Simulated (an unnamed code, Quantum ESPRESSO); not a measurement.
# Thickness dependence of honeycomb BeS, part 2 of 8

Wanted: polarisability and band edges of honeycomb BeS, layer by layer.

Quantum ESPRESSO 7.5; plane-wave DFT, PBEsol, GBRV ultrasoft pseudopotentials; geometry by the unnamed code with PAW datasets.

So far: Set-up; Geometry from the unnamed code, 1 layer.

### 3. Ground state, 1 layer: no field

The zero-field run is the reference. tefield and dipfield are on already, so that all runs share k-points and boundary.

Level of this step: plane-wave DFT, PBEsol, GBRV ultrasoft pseudopotentials (Quantum ESPRESSO 7.5).

The input, n1.f0.in:

```
&control
  prefix = 'n1.f0'
  outdir = './out'
  pseudo_dir = './pseudo'
  calculation = 'scf'
  tprnfor = .true.
  tefield = .true.
  dipfield = .true.
/
&system
  ibrav = 0
  nat = 2
  ntyp = 2
  ecutwfc = 40
  ecutrho = 200
  occupations = 'smearing'
  smearing = 'fd'
  degauss = 0.004
  edir = 3
  emaxpos = 0.97
  eopreg = 0.04
  eamp = 0.0
  nbnd = 9
/
&electrons
  conv_thr = 1e-09
  mixing_beta = 0.4
  electron_maxstep = 120
  mixing_mode = 'plain'
/
ATOMIC_SPECIES
  S   32.0600  s_pbesol_v1.4.uspp.F.UPF
  Be  9.0122  be_pbesol_v1.4.uspp.F.UPF
CELL_PARAMETERS angstrom
  3.45435364144082 -0.00000000000000 -0.00000000000000
  -1.72717682072041 2.99155800714304 -0.00000000000000
  -0.00000000000000 -0.00000000000000 17.00000000000000
ATOMIC_POSITIONS crystal
  S   0.666666666667 0.333333333333 0.500000187071
  Be  0.333333333333 0.666666666667 0.499999812929
K_POINTS automatic
  12 12 1 0 0 0
```

Started as:

```sh
$ OMP_NUM_THREADS=1 mpirun -n 2 pw.x -nk 2 -in n1.f0.in > n1.f0.out
```

The log of the run:

```text
Program PWSCF v.7.5 starts
[citation notice left out]

     Parallel version (MPI & OpenMP), running on       2 processor cores
     Number of MPI processes:                 2
     Threads/MPI process:                     1

     MPI processes distributed on     1 nodes
[...]
Current dimensions of program PWSCF are:
     Max number of different atomic species (ntypx) = 10
     Max number of k-points (npk) =  40000
     Max angular momentum in pseudopotentials (lmaxx) =  4
     Presently no symmetry can be used with electric field

     K-points division:     npool     =       2
     Subspace diagonalization in iterative solution of the eigenvalue problem:
     a serial algorithm will be used

     G-vector sticks info
     --------------------
     sticks:   dense  smooth     PW     G-vecs:    dense   smooth      PW
     Sum         583     475    151                56635    40515    7713

     Using Slab Decomposition

     bravais-lattice index     =            0
     lattice parameter (alat)  =       6.5278  a.u.
     unit-cell volume          =    1185.5224 (a.u.)^3
     number of atoms/cell      =            2
     number of atomic types    =            2
     number of electrons       =        10.00
     number of Kohn-Sham states=            9
     kinetic-energy cutoff     =      40.0000  Ry
     charge density cutoff     =     200.0000  Ry
     scf convergence threshold =      1.0E-09
     mixing beta               =       0.4000
     number of iterations used =            8  plain     mixing
     Exchange-correlation= SLA  PW   PSX  PSC
                           (   1   4  10   8   0   0   0)

     celldm(1)=   6.527782  celldm(2)=   0.000000  celldm(3)=   0.000000
     celldm(4)=   0.000000  celldm(5)=   0.000000  celldm(6)=   0.000000

     crystal axes: (cart. coord. in units of alat)
               a(1) = (   1.000000  -0.000000  -0.000000 )
               a(2) = (  -0.500000   0.866025  -0.000000 )
               a(3) = (  -0.000000  -0.000000   4.921326 )

     reciprocal axes: (cart. coord. in units 2 pi/alat)
               b(1) = (  1.000000  0.577350  0.000000 )
               b(2) = (  0.000000  1.154701  0.000000 )
               b(3) = (  0.000000  0.000000  0.203197 )

     PseudoPot. # 1 for S  read from file:
     ./pseudo/s_pbesol_v1.4.uspp.F.UPF
     Pseudo is Ultrasoft + core correction, Zval =  6.0
     Generated by new atomic code, or converted to UPF format
     Using radial grid of  907 points,  6 beta functions with:
                l(1) =   0
                l(2) =   0
                l(3) =   1
                l(4) =   1
                l(5) =   2
                l(6) =   2
     Q(r) pseudized with  8 coefficients,  rinner =    1.300   1.300   1.300
                                                       1.300   1.300

     PseudoPot. # 2 for Be read from file:
     ./pseudo/be_pbesol_v1.4.uspp.F.UPF
     Pseudo is Ultrasoft, Zval =  4.0
     Generated by new atomic code, or converted to UPF format
     Using radial grid of  769 points,  6 beta functions with:
                l(1) =   0
                l(2) =   0
                l(3) =   0
                l(4) =   1
                l(5) =   1
                l(6) =   2
     Q(r) pseudized with 10 coefficients,  rinner =    1.000   1.000   1.000
                                                       1.000   1.000

     atomic species   valence    mass     pseudopotential
     S                 6.00    32.06000     S ( 1.00)
     Be                4.00     9.01220     Be( 1.00)

     No symmetry found

   Cartesian axes

     site n.     atom                  positions (alat units)
         1        S      tau(   1) = (   0.5000000   0.2886751   2.4606639  )
         2        Be     tau(   2) = (  -0.0000000   0.5773503   2.4606620  )

     number of k points=    74  Fermi-Dirac smearing, width (Ry)=  0.0040
                       cart. coord. in units 2pi/alat
        k(    1) = (   0.0000000   0.0000000   0.0000000), wk =   0.0138889
        k(    2) = (   0.0000000   0.0962250   0.0000000), wk =   0.0277778
        k(    3) = (   0.0000000   0.1924501   0.0000000), wk =   0.0277778
        k(    4) = (   0.0000000   0.2886751   0.0000000), wk =   0.0277778
        k(    5) = (   0.0000000   0.3849002   0.0000000), wk =   0.0277778
        k(    6) = (   0.0000000   0.4811252   0.0000000), wk =   0.0277778
        k(    7) = (   0.0000000  -0.5773503   0.0000000), wk =   0.0138889
        k(    8) = (   0.0833333   0.0481125   0.0000000), wk =   0.0277778
        k(    9) = (   0.0833333   0.1443376   0.0000000), wk =   0.0277778
        k(   10) = (   0.0833333   0.2405626   0.0000000), wk =   0.0277778
[...]
k(   74) = (  -0.5000000  -0.8660254   0.0000000), wk =   0.0138889

     Dense  grid:    56635 G-vectors     FFT dimensions: (  30,  30, 150)

     Smooth grid:    40515 G-vectors     FFT dimensions: (  27,  27, 135)

     Initial potential from superposition of free atoms

     starting charge       9.9998, renormalised to      10.0000

     negative rho (up, down):  8.338E-05 0.000E+00

     Adding external electric field

     Computed dipole along edir(3) :
        Dipole               -0.0000 Ry au,         -0.0000 Debye
        Dipole field         -0.0000 Ry au,

        Potential amp.        0.0000 Ry
        Total length         30.8403 bohr

     Starting wfcs are    9 randomized atomic wfcs

     Self-consistent Calculation

     iteration #  1     ecut=    40.00 Ry     beta= 0.40
     Davidson diagonalization with overlap
     ethr =  1.00E-02,  avg # of iterations =  5.8

     Threshold (ethr) on eigenvalues was too large:
     Diagonalizing with lowered threshold

     Davidson diagonalization with overlap
     ethr =  7.30E-04,  avg # of iterations =  1.6

     negative rho (up, down):  7.727E-05 0.000E+00

     Adding external electric field

     Computed dipole along edir(3) :
        Dipole               -0.0000 Ry au,         -0.0000 Debye
        Dipole field         -0.0000 Ry au,

        Potential amp.        0.0000 Ry
        Total length         30.8403 bohr

     total energy              =     -52.22738135 Ry
     estimated scf accuracy    <       0.07518579 Ry

     iteration #  2     ecut=    40.00 Ry     beta= 0.40
[...]
negative rho (up, down):  7.935E-05 0.000E+00

[...]
Dipole               -0.0000 Ry au,         -0.0000 Debye
[...]
total energy              =     -52.22828178 Ry
     estimated scf accuracy    <       0.01344033 Ry

     iteration #  3     ecut=    40.00 Ry     beta= 0.40
[...]
negative rho (up, down):  8.211E-05 0.000E+00

[...]
Dipole                0.0000 Ry au,          0.0000 Debye
[...]
total energy              =     -52.22922012 Ry
     estimated scf accuracy    <       0.00118567 Ry

     iteration #  4     ecut=    40.00 Ry     beta= 0.40
[...]
c_bands:  1 eigenvalues not converged
[...]
negative rho (up, down):  8.300E-05 0.000E+00

[...]
Dipole               -0.0000 Ry au,         -0.0000 Debye
[...]
total energy              =     -52.22934005 Ry
     estimated scf accuracy    <       0.00006589 Ry

     iteration #  5     ecut=    40.00 Ry     beta= 0.40
[...]
c_bands:  1 eigenvalues not converged
[...]
negative rho (up, down):  8.310E-05 0.000E+00

[...]
Dipole                0.0000 Ry au,          0.0000 Debye
[...]
total energy              =     -52.22934798 Ry
     estimated scf accuracy    <       0.00000284 Ry

     iteration #  6     ecut=    40.00 Ry     beta= 0.40
[...]
negative rho (up, down):  8.338E-05 0.000E+00

[...]
Dipole               -0.0000 Ry au,         -0.0000 Debye
[...]
total energy              =     -52.22934927 Ry
     estimated scf accuracy    <       0.00000015 Ry

     iteration #  7     ecut=    40.00 Ry     beta= 0.40
[...]
negative rho (up, down):  8.352E-05 0.000E+00

[...]
Dipole               -0.0000 Ry au,         -0.0000 Debye
[...]
total energy              =     -52.22934930 Ry
     estimated scf accuracy    <       0.00000020 Ry

     iteration #  8     ecut=    40.00 Ry     beta= 0.40
[...]
negative rho (up, down):  8.362E-05 0.000E+00

[...]
Dipole               -0.0000 Ry au,         -0.0000 Debye
[...]
total energy              =     -52.22934933 Ry
     estimated scf accuracy    <          3.8E-09 Ry

     iteration #  9     ecut=    40.00 Ry     beta= 0.40
[...]
negative rho (up, down):  8.369E-05 0.000E+00

[...]
Dipole               -0.0000 Ry au,         -0.0000 Debye
[...]
total energy              =     -52.22934933 Ry
     estimated scf accuracy    <          1.1E-09 Ry

     iteration # 10     ecut=    40.00 Ry     beta= 0.40
[...]
negative rho (up, down):  8.381E-05 0.000E+00

[...]
Dipole               -0.0000 Ry au,         -0.0000 Debye
[...]
End of self-consistent calculation

          k = 0.0000 0.0000 0.0000 (  5117 PWs)   bands (ev):

  -102.3154 -16.7598  -6.6919  -5.1513  -5.1513   0.4084   1.6974   1.7932
     1.9095

          k = 0.0000 0.0962 0.0000 (  5103 PWs)   bands (ev):

  -102.3154 -16.7042  -6.6090  -5.5143  -5.2808   0.5739   1.7291   1.7912
     2.0246

          k = 0.0000 0.1925 0.0000 (  5091 PWs)   bands (ev):

  -102.3154 -16.5447  -6.3743  -6.3668  -5.5974   0.8870   1.6663   2.0140
     2.4033

          k = 0.0000 0.2887 0.0000 (  5069 PWs)   bands (ev):

  -102.3153 -16.3057  -7.3740  -5.9882  -5.9659   0.9803   1.8124   1.9876
     3.0014

          k = 0.0000 0.3849 0.0000 (  5042 PWs)   bands (ev):

  -102.3152 -16.0348  -8.2724  -6.2835  -5.5271   0.8803   0.9148   2.7161
     3.8170

          k = 0.0000 0.4811 0.0000 (  5034 PWs)   bands (ev):

  -102.3152 -15.8092  -8.9011  -6.4921  -5.1010   0.1172   0.7857   3.6812
     4.6625

[...]
the Fermi energy is    -2.8453 ev

!    total energy              =     -52.22934933 Ry
     estimated scf accuracy    <          1.8E-11 Ry
     smearing contrib. (-TS)   =      -0.00000000 Ry
     internal energy E=F+TS    =     -52.22934933 Ry

     The total energy is F=E-TS. E is the sum of the following terms:
     one-electron contribution =    -162.61192916 Ry
     hartree contribution      =      77.40143506 Ry
     xc contribution           =     -13.27683061 Ry
     ewald contribution        =      46.25797538 Ry
     electric field correction =       0.00000000 Ry

     convergence has been achieved in  10 iterations

     negative rho (up, down):  8.381E-05 0.000E+00

     Forces acting on atoms (cartesian axes, Ry/au):

     atom    1 type  1   force =     0.00000006   -0.00000006    0.00000039
     atom    2 type  2   force =    -0.00000006    0.00000006   -0.00000039

     Total force =     0.000001     Total SCF correction =     0.000005
     SCF correction compared to forces is large: reduce conv_thr to get better values

[...]
=------------------------------------------------------------------------------=
   JOB DONE.
=------------------------------------------------------------------------------=
```

Numbers from this step:

```
free energy                          : -710.6165 eV
Fermi energy                         : -2.845 eV
dipole along the normal              : 0 e·Å
valence top, on the run's zero       : -4.613 eV
conduction bottom, on the run's zero : -0.2038 eV
gap by band count                    : 4.409 eV
```

The run needed 10 iterations to bring the estimated error under 1e-09 Ry.

### 4. Electrostatic potential, 1 layer

The vacuum level is read from the electrostatic potential (plot_num = 11), averaged over planes.

The input, n1.f0.pot.in:

```
&inputpp
  prefix = 'n1.f0'
  outdir = './out'
  filplot = 'n1.f0.pot.dat'
  plot_num = 11
/
```

Started as:

```sh
$ OMP_NUM_THREADS=1 mpirun -n 2 pp.x -in n1.f0.pot.in > n1.f0.pot.out
```

The log of the run:

```text
[banner, memory and clock lines left out]
Program POST-PROC v.7.5 starts

          URL

     ./out/n1.f0.save/

     IMPORTANT: XC functional enforced from input :
     Exchange-correlation= PBESOL
                           (   1   4  10   8   0   0   0)
     Any further DFT definition will be discarded
     Please, verify this is what you really want

     negative rho (up, down):  8.381E-05 0.000E+00

     Adding external electric field

     Computed dipole along edir(3) :
        Dipole               -0.0000 Ry au,         -0.0000 Debye
        Dipole field         -0.0000 Ry au,

        Potential amp.        0.0000 Ry
        Total length         30.8403 bohr

     Calling punch_plot, plot_num =  11

     Adding external electric field

     Computed dipole along edir(3) :
        Dipole               -0.0000 Ry au,         -0.0000 Debye
        Dipole field         -0.0000 Ry au,

        Potential amp.        0.0000 Ry
        Total length         30.8403 bohr

     Writing data to file  n1.f0.pot.dat
     Message from routine chdens:
     namelist plot not found or invalid, exiting
```

Read from the output:

```
slope of the potential above                                          : 2.47e-5 eV/Å
upper vacuum line continued to the top atoms, over the valence top    : 6.471 eV
slope of the potential below                                          : -2.19e-5 eV/Å
lower vacuum line continued to the bottom atoms, over the valence top : 6.471 eV
vacuum level at the upper face over the valence top of the mesh       : 6.472 eV
vacuum level at the lower face over the valence top of the mesh       : 6.472 eV
```

Electrostatic potential energy of an electron, with the sawtooth; zero at the highest filled level of the SCF mesh. Potential energy, planar mean against z:

```
z (Å)  potential energy, planar mean (eV)
    0                                6.47
    1                                6.47
    2                                6.47
    3                                6.47
    4                                6.47
    5                                6.47
    6                                6.44
    7                                5.82
    8                               -5.59
    9                               -5.59
   10                                5.82
   11                                6.44
   12                                6.47
   13                                6.47
   14                                6.47
   15                                6.47
   16                                6.47
```

### 5. Ground state, 1 layer: field 0.1 V/Å

eamp is the field in Hartree atomic units (1 a.u. = 51.42 V/Å). With dipfield on, it is the field in the vacuum beside an isolated sheet. The run starts from the density of the one before.

n1.f1.in is the input of step 3 with these lines changed:

```diff
@@ -1,3 +1,3 @@
 &control
-  prefix = 'n1.f0'
+  prefix = 'n1.f1'
   outdir = './out'
@@ -21,3 +21,3 @@
   eopreg = 0.04
-  eamp = 0.0
+  eamp = 0.00194469
   nbnd = 9
@@ -29,2 +29,3 @@
   mixing_mode = 'plain'
+  startingpot = 'file'
 /
```

Started as:

```sh
$ cp -r out/n1.f0.save out/n1.f1.save
$ OMP_NUM_THREADS=1 mpirun -n 2 pw.x -nk 2 -in n1.f1.in > n1.f1.out
```

The log of the run:

```text
[banner, memory and clock lines left out]
Program PWSCF v.7.5 starts
[...]
number of electrons       =        10.00
     number of Kohn-Sham states=            9
     kinetic-energy cutoff     =      40.0000  Ry
     charge density cutoff     =     200.0000  Ry
[...]
number of k points=    74  Fermi-Dirac smearing, width (Ry)=  0.0040
[...]
Dense  grid:    56635 G-vectors     FFT dimensions: (  30,  30, 150)
[...]
The initial density is read from file :
[...]
negative rho (up, down):  8.381E-05 0.000E+00
[...]
Starting wfcs are    9 randomized atomic wfcs
[...]
negative rho (up, down):  8.371E-05 0.000E+00
[...]
estimated scf accuracy    <       0.00044723 Ry
[...]
negative rho (up, down):  8.374E-05 0.000E+00
[...]
estimated scf accuracy    <       0.00007081 Ry
[...]
negative rho (up, down):  8.377E-05 0.000E+00
[...]
estimated scf accuracy    <       0.00000188 Ry
[...]
negative rho (up, down):  8.377E-05 0.000E+00
[...]
estimated scf accuracy    <       0.00000379 Ry
[...]
negative rho (up, down):  8.377E-05 0.000E+00
[...]
estimated scf accuracy    <       0.00000031 Ry
[...]
negative rho (up, down):  8.377E-05 0.000E+00
[...]
estimated scf accuracy    <          3.9E-09 Ry
[...]
negative rho (up, down):  8.377E-05 0.000E+00
[...]
estimated scf accuracy    <          5.1E-09 Ry
[...]
negative rho (up, down):  8.377E-05 0.000E+00
[...]
Computed dipole along edir(3) :
        Dipole                0.0271 Ry au,          0.0689 Debye
        Dipole field          0.0003 Ry au,
        E field amplitude [Ha a.u.]:  1.9447E-03
        Potential amp.        0.1022 Ry
        Total length         30.8403 bohr
[...]
the Fermi energy is    -2.8578 ev
!    total energy              =     -52.22940213 Ry
     estimated scf accuracy    <          4.8E-10 Ry
     smearing contrib. (-TS)   =      -0.00000000 Ry
     internal energy E=F+TS    =     -52.22940213 Ry
[...]
one-electron contribution =    -162.61160560 Ry
     hartree contribution      =      77.40113529 Ry
     xc contribution           =     -13.27680958 Ry
     ewald contribution        =      46.25797538 Ry
     electric field correction =      -0.00009762 Ry
     convergence has been achieved in   8 iterations
     negative rho (up, down):  8.377E-05 0.000E+00
[...]
Total force =     0.001031     Total SCF correction =     0.000080
[...]
```

Read from the output:

* free energy: -710.6172 eV
* Fermi energy: -2.858 eV
* dipole along the normal: 0.01434 e·Å
* valence top, on the run's zero: -4.599 eV
* conduction bottom, on the run's zero: -0.1900 eV

### 6. Electrostatic potential, 1 layer

The input, n1.f1.pot.in:

```
&inputpp
  prefix = 'n1.f1'
  outdir = './out'
  filplot = 'n1.f1.pot.dat'
  plot_num = 11
/
```

Started as:

```sh
$ OMP_NUM_THREADS=1 mpirun -n 2 pp.x -in n1.f1.pot.in > n1.f1.pot.out
```

Read from the output:

| Property | Result |
| --- | --- |
| slope of the potential above | 0.1000 eV/Å |
| upper vacuum line continued to the top atoms, over the valence top | 6.346 eV |
| slope of the potential below | 0.09998 eV/Å |
| lower vacuum line continued to the bottom atoms, over the valence top | 6.598 eV |

The slope in the vacuum is 0.100 eV/Å for an applied 0.10 V/Å, as it should be.

(Part 2 of 8 ends here.)

[Logs are printed without paths, hosts, clocks, repeated set-up lines and the standing remarks that a program may print on its own settings, such as how far it seeks lower states.]

[Hosts, paths, dates, database ids (printed as entryN), source tags and the programs' standing remarks are cut or masked in the printed files.]

[Maps of the electrostatic potential energy from the unnamed code leave out the sawtooth potential of an applied field or a dipole correction, so their vacuum need not be flat; planar profiles and work functions include it.]
